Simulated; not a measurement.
# Simulated STM of Mo(100)-(2x1)-C, hollow site, part 3 of 3

What would an STM show on Mo(100)-(2x1)-C, hollow site at several biases?

Plane-wave DFT, PBE, built-in PAW (the session's first sound run).

So far, work function, upper face (eV): step 2 (relaxation) 4.24.

## (3) Band densities for the images (continued)

Level of this step: plane-wave DFT, PBE, built-in PAW; Tersoff-Hamann images.

Band density in the ca plane at fractional y = 0.500, with atoms of Mo and C within 0.2 Å of it.

Values in Å⁻³, 9 rows by 16 columns, each cell a mean:
```
0.04 0.08 0.07 0.07 0.06 0.07 0.07 0.10 0.07 0.02 0.00 0.00 0.00 0.00 0.00 0.00
0.03 0.07 0.18 0.24 0.06 0.16 0.32 0.15 0.07 0.02 0.00 0.00 0.00 0.00 0.00 0.00
0.03 0.07 0.19 0.27 0.06 0.17 0.37 0.15 0.07 0.02 0.00 0.00 0.00 0.00 0.00 0.00
0.04 0.08 0.09 0.09 0.06 0.08 0.10 0.12 0.07 0.02 0.00 0.00 0.00 0.00 0.00 0.00
0.05 0.08 0.06 0.05 0.06 0.06 0.05 0.06 0.06 0.02 0.00 0.00 0.00 0.00 0.00 0.00
0.03 0.07 0.13 0.14 0.07 0.13 0.15 0.05 0.07 0.02 0.00 0.00 0.00 0.00 0.00 0.00
0.03 0.06 0.19 0.30 0.07 0.19 0.32 0.09 0.16 0.03 0.00 0.00 0.00 0.00 0.00 0.00
0.03 0.07 0.15 0.19 0.07 0.16 0.21 0.06 0.09 0.02 0.00 0.00 0.00 0.00 0.00 0.00
0.04 0.08 0.07 0.06 0.06 0.07 0.06 0.05 0.05 0.02 0.00 0.00 0.00 0.00 0.00 0.00
```
Columns run along c (16.0 Å, from fractional 0.29 to 0.96 of the cell), rows up along a (6.3 Å). Atoms in or near the plane, at fractional coordinates: Mo at (0.42, 0.25), Mo at (0.42, 0.75), Mo at (0.55, 0.25), Mo at (0.55, 0.75), C at (0.63, 0.25).

By hand: a state at energy E under a flat barrier decays with κ = 0.512 √(barrier in eV) Å⁻¹. For the window at +0.3 V the mean barrier is 4.27 − (+0.15) = 4.12 eV, so κ = 1.04 Å⁻¹ for states at the zone centre; the fit gives 1.06 Å⁻¹. The two agree.

Over the biases and setpoints the corrugation runs from 0.11 to 0.49 Å.

## (4) The same run with other settings

A run with a changed input: it repeats the earlier run that gave the images with kpoints.mp_grid.grid from [10, 20, 1] to [3, 5, 1]; its output block differs too.

Input file input.yaml:

```yaml
crystal:
  lattice:
    - [6.3, 0.0, 0.0]
    - [0.0, 3.15, 0.0]
    - [0.0, 0.0, 24.0350850291]
  atoms:
    - { symbol: Mo, position: [0.0, 0.0, 0.3536496746] }
    - { symbol: Mo, position: [0.5, 0.0, 0.3536496746] }
    - { symbol: Mo, position: [0.25, 0.5, 0.419178879] }
    - { symbol: Mo, position: [0.75, 0.5, 0.419178879] }
    - { symbol: Mo, position: [-0.0062366666, 0.0, 0.4847549125] }
    - { symbol: Mo, position: [0.5062366666, 0.0, 0.4847549125] }
    - { symbol: Mo, position: [0.25, 0.5, 0.5453101831] }
    - { symbol: Mo, position: [0.75, 0.5, 0.553033488] }
    - { symbol: Mo, position: [0.0206672051, 0.0, 0.6170850306] }
    - { symbol: Mo, position: [0.4793327949, 0.0, 0.6170850306] }
    - { symbol: C, position: [0.25, 0.5, 0.6346432288] }
kpoints:
  mp_grid: { grid: [3, 5, 1] }
hamiltonian:
  xc: pbe
scf:
  occupations: { method: fermi_dirac, width: 0.05 }
  convergence: { dr2_threshold: 1.0e-09 }
  n_extra_bands: 23
efield:
  axis: 3
  dipole_correction: true
  ramp_position: 0.97
  ramp_width: 0.06
output:
  band_densities: [{ e_range: [-1.0, 0] }, { e_range: [0, 1.0] }]
  write_potential: true
  write_density: true
  volumetric_format: npy
```

Command:

```console
$ dft run input.yaml --threads 4 --pin off --max-ram 6144MiB --backend cpu --events-out ev --progress --plain --runs-dir out
```

Numbers of over 12 decimals in the logs are rounded to 6 here.

What it wrote:

```text
[...]
Crystal: 11 atoms, lattice volume = 476.976 Å³
Basis set: ecut = 420 eV, 9331 PW (Γ)
Bands: 95, of which v1, the nominal top of the filled ones, is band 72 counted from 1 (71 counted from 0)
Symmetry: 4 space group operations
[...]
k-points: 6 of 15
[...]
SCF iter   1: F=—  HF=-49803.916427 eV  |F-HF|=—  |Δ(HF+E_count)|=         —  Δρ=7.96e-3  dr2=1.12e0  ethr=1.77e-3  p=-0.046 e·Å  D=-1.75e-2 V/Å  ΔV_dip=0.42 eV  dr2_dipole=2.56e-2  V_vac-E_F(+/−)=4.44/4.02 eV  ⟨swp⟩=7.8  Hψ=2698  notcnv=0  defer=9
[...]
SCF iter  12: F=-49803.849909 eV  HF=-49803.849909 eV  |F-HF|=3.27e-10  |Δ(HF+E_count)|=   4.61e-9  Δρ=2.54e-7  dr2=9.43e-10  ethr=1.00e-12  p=-0.034 e·Å  D=-1.31e-2 V/Å  ΔV_dip=0.31 eV  dr2_dipole=5.53e-11  V_vac-E_F(+/−)=4.26/3.95 eV  ⟨swp⟩=11.7  Hψ=1909  notcnv=0
SCF 1 converged in 12 iterations: F = -49803.849909 eV  dr2 = 9.43e-10
[...]
SCF converged after 12 iterations
Free energy (F): -49803.849909 eV
[...]
Internal energy: -49803.748606 eV  (E = F + TS)
E sigma→0 (E₀):  -49803.799258 eV
Entropy (-TS):   -0.101303 eV (-9.209 meV/atom)
Fermi energy:    4.404829 eV
Dipole field:    D = -0.013078 V/Å  (p = -0.034472 e·Å, saw-weighted, corrected)
Work function:   Φ+ = 4.2617 eV   Φ− = 3.9474 eV
[...]
--- Band table (eV; the first three rows and the last of 6) ---
  k-point 0: bands = [... 68 lower, 3.7312, 3.8889, 4.2241, 4.2839, 4.2968, 4.3504, 4.3940, 4.5289, ... 19 higher]
  k-point 1: bands = [... 68 lower, 3.6803, 3.9462, 4.0102, 4.2474, 4.7248, 4.8018, 4.8259, 4.8887, ... 19 higher]
  k-point 2: bands = [... 68 lower, 3.8442, 4.3730, 4.5348, 4.7857, 4.9103, 5.2317, 5.3508, 5.5344, ... 19 higher]
  k-point 5: bands = [... 68 lower, 3.8304, 4.1068, 4.4198, 4.4419, 4.7847, 4.8134, 5.1754, 5.2647, ... 19 higher]
--- Band densities, each state counted as filled ---
  window                                       electrons  max residual (eV)  cut levels
  e_range: [-1, 0]                             10.400000             4.4e-6           0
  e_range: [0, 1]                              10.800000             2.4e-4           0
```

Elapsed: 10 s, on 4 threads of Arm Neoverse V2, shared host; peak memory 1.2 GiB.

```
                                    quantity  this run  earlier run  difference
              work function, upper face (eV)     4.262        4.274      -0.012
              work function, lower face (eV)     3.947        3.944      0.0035
               dipole along the normal (e·Å)  -0.03447     -0.03619      0.0017
                decay constant at -1 V (Å⁻¹)     1.076        1.080     -0.0040
corrugation at -1 V, setpoint from 3.5 Å (Å)    0.4008       0.4014     -5.7e-4
                decay constant at +1 V (Å⁻¹)     1.041        1.042     -0.0014
corrugation at +1 V, setpoint from 3.5 Å (Å)    0.1872       0.1917     -0.0045
```

What moves beyond 0.01 in its unit (for the dipole 0.5 % and 5e-5 e·Å, for corrugations under 0.1 Å a tenth of their size): dipole along the normal (+0.00172 e·Å) and work function, upper face (-0.0122 eV).

The change shows in the results, which are not taken further.

## (5) Varying the input

This step: plane-wave DFT, PBE, built-in PAW; Tersoff-Hamann images, but for the change named below.

An input spoilt on purpose, to show how the run answers: it repeats the earlier run that gave the images with magnetization to spin_polarized: true, spin_orbit: true and hamiltonian.pseudopotentials to kind: nc, and scf.max_iter set to 100; its output block differs too.

input.yaml: that of step 4 with these lines changed.

```diff
@@ -18,5 +18,6 @@
 kpoints:
-  mp_grid: { grid: [3, 5, 1] }
+  mp_grid: { grid: [10, 20, 1] }
 hamiltonian:
   xc: pbe
+  pseudopotentials: { kind: nc }
 scf:
@@ -25,2 +26,3 @@
   n_extra_bands: 23
+  max_iter: 100
 efield:
@@ -35 +37,4 @@
   volumetric_format: npy
+magnetization:
+  spin_polarized: true
+  spin_orbit: true
```

What it wrote:

```text
Error: 2 input errors — fix all and re-run
  1. inconsistent input (magnetization.spin_orbit, magnetization.noncollinear): true requires noncollinear: true — spin–orbit coupling acts on 2-spinor wavefunctions; set both flags
  2. inconsistent input (magnetization.spin_orbit, hamiltonian.pseudopotentials.kind): true requires a fully-relativistic hamiltonian.pseudopotentials.kind (nc_fr or paw_fr), or kind: all_electron without datasets and paw, which then solves Dirac's equation on LAPW. paw_fr resolves this project's PAW files (source: dft) by j as it reads them
```

It took 0.02 s on 4 threads; peak memory 0.031 GiB.

The program refused the input before any cycle.

The program's message: “Error: 2 input errors — fix all and re-run”

The fault put into the input: spin-orbit coupling asked of a collinear run on scalar files.

## (6) Summary of results

- work function: 4.27 eV
- filled states, sample bias -0.3 V, setpoint the mean density at 3.5 Å: corrugation 0.49 Å, highest 1.7 Å off the nearest upper atom (Mo)
- filled states, sample bias -1 V, setpoint the mean density at 3.5 Å: corrugation 0.40 Å, highest 1.7 Å off the nearest upper atom (Mo)
- filled states, sample bias -2 V, setpoint the mean density at 3.5 Å: corrugation 0.39 Å, highest 1.7 Å off the nearest upper atom (Mo)
- empty states, sample bias +0.3 V, setpoint the mean density at 3.5 Å: corrugation 0.11 Å, highest over Mo
- empty states, sample bias +1 V, setpoint the mean density at 3.5 Å: corrugation 0.19 Å, highest over Mo
- empty states, sample bias +2 V, setpoint the mean density at 3.5 Å: corrugation 0.37 Å, highest over Mo

**Reading.** The bright spots lie over a site between the upper atoms in the filled states and over Mo in the empty states, with corrugations from 0.11 to 0.49 Å. Between 3 and 5 Å the density falls as exp(−2κz) with κ from 1.02 to 1.12 Å⁻¹, so the current drops by a factor of 7.8 to 9.3 per ångström. The Tersoff-Hamann model takes an s-wave tip and leaves out forces between tip and sample. The in-plane cell was held at the value typed in, not relaxed. Spin-orbit coupling is left out, which matters for the bands of elements this heavy.

[Logs are printed without paths, hosts, clocks, repeated set-up lines and the standing remarks that a program may print on its own settings, such as how far it seeks lower states.]

[Hosts, paths, dates, database ids (printed as entryN), source tags and the programs' standing remarks are cut or masked in the printed files.]
